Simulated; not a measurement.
# linear Pd chain: one bond drawn out, part 5 of 5

Aim: how does the conductance of a linear Pd chain fall as one bond is opened?

DFT PBE, plane waves, PAW; relaxation of a chain's period (the session's first sound run).

So far, conductance of the junction (G₀): step 4 (transmission, stretch of the bond -0.2 Å, k-mesh 1×1×5) 2.37; step 9 (stretch of the bond 1.8 Å, k-mesh 1×1×4) 0.252; step 11 (stretch of the bond 2.5 Å, k-mesh 1×1×4) 0.0736; step 12 (stretch of the bond 3.3 Å, k-mesh 1×1×4) 0.0153; step 13 (stretch of the bond 4.2 Å, k-mesh 1×1×4) 0.00238.

## 16. The same system on other settings

This step: DFT PBE, plane waves, PAW; transmission of a junction in a chain; changed: kpoints.mp_grid.shift = [0.0, 0.0, 0.5], scf.lower_state_search = "off".

The atoms of the transmission run (1.2 Å) are kept and the input is varied, to see whether the result depends on it.

input.yaml reads:

```yaml
crystal:
  lattice:
    - [7.5, 0.0, 0.0]
    - [0.0, 7.5, 0.0]
    - [0.0, 0.0, 30.2153795802]
  atoms:
    - { symbol: Pd, position: [0.5, 0.5, 0.0], spin: 0.24 }
    - { symbol: Pd, position: [0.5, 0.5, 0.08002376], spin: 0.24 }
    - { symbol: Pd, position: [0.5, 0.5, 0.160047521], spin: 0.24 }
    - { symbol: Pd, position: [0.5, 0.5, 0.240071281], spin: 0.24 }
    - { symbol: Pd, position: [0.5, 0.5, 0.320095042], spin: 0.24 }
    - { symbol: Pd, position: [0.5, 0.5, 0.400118802], spin: 0.24 }
    - { symbol: Pd, position: [0.5, 0.5, 0.519857437], spin: 0.24 }
    - { symbol: Pd, position: [0.5, 0.5, 0.599881198], spin: 0.24 }
    - { symbol: Pd, position: [0.5, 0.5, 0.679904958], spin: 0.24 }
    - { symbol: Pd, position: [0.5, 0.5, 0.759928719], spin: 0.24 }
    - { symbol: Pd, position: [0.5, 0.5, 0.839952479], spin: 0.24 }
    - { symbol: Pd, position: [0.5, 0.5, 0.91997624], spin: 0.24 }
magnetization:
  spin_polarized: true
kpoints:
  mp_grid: { grid: [1, 1, 4], shift: [0.0, 0.0, 0.5] }
scf:
  occupations: { method: fermi_dirac, width: 0.05 }
  lower_state_search: "off"
hamiltonian:
  xc: pbe
output:
  transmission:
    e_range: [-2, 2]
    de: 0.035
    kmesh: [1, 1]
    reduced_basis: true
    leads: [[11, 0]]
  dos: { projected: true, e_range: [-4, 3] }
  write_potential: true
  write_density: true
  volumetric_format: npy
```

On the command line:

```bash
$ dft run input.yaml --threads 4 --pin off --max-ram 8192MiB --backend cpu --events-out ev --progress --plain --runs-dir out
```

Numbers of over 12 decimals in the logs are rounded to 6 here.

Output:

```text
[...]
Crystal: 12 atoms, lattice volume = 1699.615 Å³
Basis set: ecut = 420 eV, 33245 PW (Γ)
Bands: 132, of which v1, the nominal top of the filled ones, is band 108 counted from 1 (107 counted from 0)
Symmetry: 16 space group operations
[...]
k-points: 2 of 4
[...]
Starting moments: Σ|m| = 2.88 μB on 12 of 12 sites
[...]
SCF iter   1: F=—  HF=-83656.564571 eV  |F-HF|=—  |Δ(HF+E_count)|=         —  Δρ=3.09e-2 (↑3.09e-2 ↓2.72e-2)  dr2=7.62e1  dr2_m=1.79e-1  M=1.608 μB ∫|m|=1.657 μB  β_m=0.30  ethr=3.10e-3  ⟨swp⟩=7.0  Hψ=2203  notcnv=0  defer=2
[...]
SCF iter  30: F=-83643.803393 eV  HF=-83643.803393 eV  |F-HF|=1.79e-8  |Δ(HF+E_count)|=   1.09e-8  Δρ=5.64e-7 (↑2.87e-7 ↓5.64e-7)  dr2=1.97e-8  dr2_m=1.03e-9  M=3.304 μB ∫|m|=6.693 μB  ethr=4.63e-11  ⟨swp⟩=16.5  Hψ=2090  notcnv=0
SCF 1 converged in 30 iterations: F = -83643.803393 eV  dr2 = 1.97e-8
[...]
transmission: 76 of 456 steps passed
transmission: 114 of 456 steps passed
[...]
transmission: 456 of 456 steps passed
[...]
SCF converged after 30 iterations
Magnetization: 3.3037 μB (109.6518 up, 106.3482 down)
Absolute magnetization: 6.6927 μB (∫|ρ↑−ρ↓|, with the PAW one-centre terms)
[...]
Per-site moments (μB) at R_I (Å): [(-0.483637, 0.997404), (-0.213003, 0.997404), (0.293522, 0.997404), (0.582054, 0.997404), (0.684243, 0.997404), (0.484169, 0.997404), (0.484169, 0.997404), (0.684243, 0.997404), (0.582054, 0.997404), (0.293522, 0.997404), (-0.213003, 0.997404), (-0.483637, 0.997404)]
Free energy (F): -83643.803393 eV
[...]
Internal energy: -83643.643107 eV  (E = F + TS)
E sigma→0 (E₀):  -83643.723250 eV
Entropy (-TS):   -0.160286 eV (-13.357 meV/atom)
Fermi energy:    -2.674711 eV
[...]
--- Band table (eV) ---
  k-point 0 ↑: bands = [... 104 lower, -3.0560, -2.9726, -2.9726, -2.8928, -2.8543, -2.7307, -2.5529, -2.5529, ... 20 higher]
  k-point 1 ↑: bands = [... 104 lower, -3.1028, -2.9546, -2.9503, -2.9503, -2.8402, -2.6184, -2.5554, -2.5554, ... 20 higher]
  k-point 0 ↓: bands = [... 104 lower, -2.8518, -2.8057, -2.6243, -2.5787, -2.5787, -2.4992, -2.4668, -2.4668, ... 20 higher]
  k-point 1 ↓: bands = [... 104 lower, -2.9145, -2.8455, -2.5387, -2.5387, -2.5194, -2.4937, -2.4937, -2.4774, ... 20 higher]
--- Transmission ---
  basis      : 497 plane waves across, 38 finite elements along
  points     : 1, standing for a mesh of 1 x 1
[...]
filled         : 131.5 meV over the level at which it is neutral
    channels       : 4.000000e0 up, 1.000000e0 down
[...]
junction   : crystal 0 to crystal 0, -0.51 to 27.29 Å
    transmission   : 6.195860e-1 up, 4.704512e-1 down
[...]
conductance    : 7.6027e13 S/m² at 300 K (7.6240e13 on every other energy)
[...]
resistance     : 8.8108e-3 Ω µm² beyond half of each lead's own
```

Run time: 32 s. Hardware: 4 threads of AMD EPYC 9R45, shared host; peak memory 3.6 GiB.

This step gave:

- energy at zero smearing: -83643.7233 eV
- total moment: 3.304 μB
- absolute moment: 6.693 μB
- transmission at the energy nearest the Fermi level, spin up: 0.6196
- transmission at the energy nearest the Fermi level, spin down: 0.4705
- step of the lead's Hamiltonian: 122.1 meV
- conductance of the junction: 0.5519 G₀

Transmission against energy, zero at the Fermi level:

```csv
energy (eV),spin up,spin down
-2.000,0.131,0.108
-1.895,0.146,0.120
-1.790,0.162,0.132
-1.685,0.176,0.147
-1.615,0.184,0.158
-1.510,0.194,0.176
-1.405,0.202,0.192
-1.300,0.228,0.199
-1.195,0.227,0.194
-1.090,0.259,0.183
-0.985,0.303,0.173
-0.915,0.365,0.174
-0.845,1.61,0.169
-0.810,0.556,0.173
-0.705,0.956,0.200
-0.600,1.21,0.279
-0.565,1.24,0.330
-0.495,1.10,0.513
-0.390,0.741,0.865
-0.320,0.602,0.946
-0.285,0.601,0.914
-0.215,0.653,0.726
-0.110,0.664,0.349
-0.005,0.620,0.470
0.100,0.587,0.694
0.170,0.583,0.988
0.205,0.585,0.264
0.310,0.607,0.627
0.415,0.666,0.674
0.485,0.705,0.687
0.590,0.753,0.701
0.695,0.787,0.714
0.800,0.808,0.729
0.905,0.821,0.744
1.010,0.828,0.759
1.115,0.835,0.774
1.185,0.839,0.784
1.290,0.847,0.798
1.395,0.856,0.812
1.500,0.867,0.826
1.605,0.879,0.839
1.710,0.890,0.851
1.815,0.902,0.863
1.885,0.909,0.871
```

Site moment by atom:

```csv
atom,site moment (μB)
Pd1,-0.484
Pd2,-0.213
Pd3,0.294
Pd4,0.582
Pd5,0.684
Pd6,0.484
Pd7,0.484
Pd8,0.684
Pd9,0.582
Pd10,0.294
Pd11,-0.213
Pd12,-0.484
```

It took 32 s against 39 s for the run it varies, and the conductance is 0.552 G₀ against 0.552 G₀.

The total moment, absolute moment, transmission at the energy nearest the Fermi level, spin up and transmission at the energy nearest the Fermi level, spin down stay within 0.2 % plus 0.001 of the run it varies.

## 17. A varied input

This step: DFT PBE, plane waves, PAW; transmission of a junction in a chain; changed: scf.max_iter = 2.5.

The input of the transmission run (1.2 Å) is made doubtful on purpose.

Edit input.yaml of step 16 so:

```diff
@@ -21,6 +21,6 @@
 kpoints:
-  mp_grid: { grid: [1, 1, 4], shift: [0.0, 0.0, 0.5] }
+  mp_grid: { grid: [1, 1, 4] }
 scf:
   occupations: { method: fermi_dirac, width: 0.05 }
-  lower_state_search: "off"
+  max_iter: 2.5
 hamiltonian:
```

Output:

```text
Error: YAML parse error: error: line 25 column 13: invalid u64
  --> <input>:25:13
   |
23 | scf:
24 |   occupations: { method: fermi_dirac, width: 0.05 }
25 |   max_iter: 2.5
   |             ^ invalid u64
26 | hamiltonian:
27 |   xc: pbe
   |
```

It took 0.02 s on 4 threads; peak memory 0.03 GiB.

The program refused the input before any cycle.

The program's message: “Error: YAML parse error: error: line 25 column 13: invalid u64”

The change that led to it: scf.max_iter = 2.5.

## 18. What came out

```json
{"conductance, bond stretched by -0.2 Å": "2.37 G₀", "conductance, bond stretched by 0.3 Å": "1.04 G₀", "conductance, bond stretched by 0.7 Å": "0.811 G₀", "conductance, bond stretched by 1.2 Å": "0.552 G₀", "conductance, bond stretched by 1.8 Å": "0.252 G₀", "conductance, bond stretched by 2.5 Å": "0.0736 G₀", "conductance, bond stretched by 3.3 Å": "0.0153 G₀", "conductance, bond stretched by 4.2 Å": "0.00238 G₀", "mean slope of −ln G over the 4 widest gaps": "1.95 per Å, one decade in 1.18 Å"}
```

The conductance falls from 2.37 G₀ to 0.00238 G₀ as the bond goes from -0.2 to 4.2 Å of stretch. If the last points tunnel through a flat barrier, the slope of 1.95 per Å, fitted over the 4 widest gaps, answers to an apparent barrier of 3.6 eV; this is no work function, since the chain's confinement and orbital character enter. The other bonds were kept at the relaxed length, so the jump to contact of a real chain is absent. Transport is coherent and elastic here: the atoms are frozen, so scattering by vibrations plays no part. In 7 junction runs the lead taken from the cell conducts 2.51 G₀ to 2.56 G₀ against 3.98 G₀ for the perfect chain's own run, a sign of another magnetic state or a shifted level there. No search over magnetic orders was made; another may lie lower. In 8 runs the program finds the step of the lead's Hamiltonian too large, so longer leads may change the transmission. One term of the program's error estimate for a conductance, of a junction or of the perfect wire, reaches 83 % in this session. For the perfect chain only parallel moments were started; its antiparallel and spiral orders were not tested. The lead's cell of one atom keeps the chain straight and evenly spaced; a zigzag or dimerised form may lie lower.

[Logs are printed without paths, hosts, clocks, repeated set-up lines and the standing remarks that a program may print on its own settings, such as how far it seeks lower states.]

[Hosts, paths, dates, database ids (printed as entryN), source tags and the programs' standing remarks are cut or masked in the printed files.]
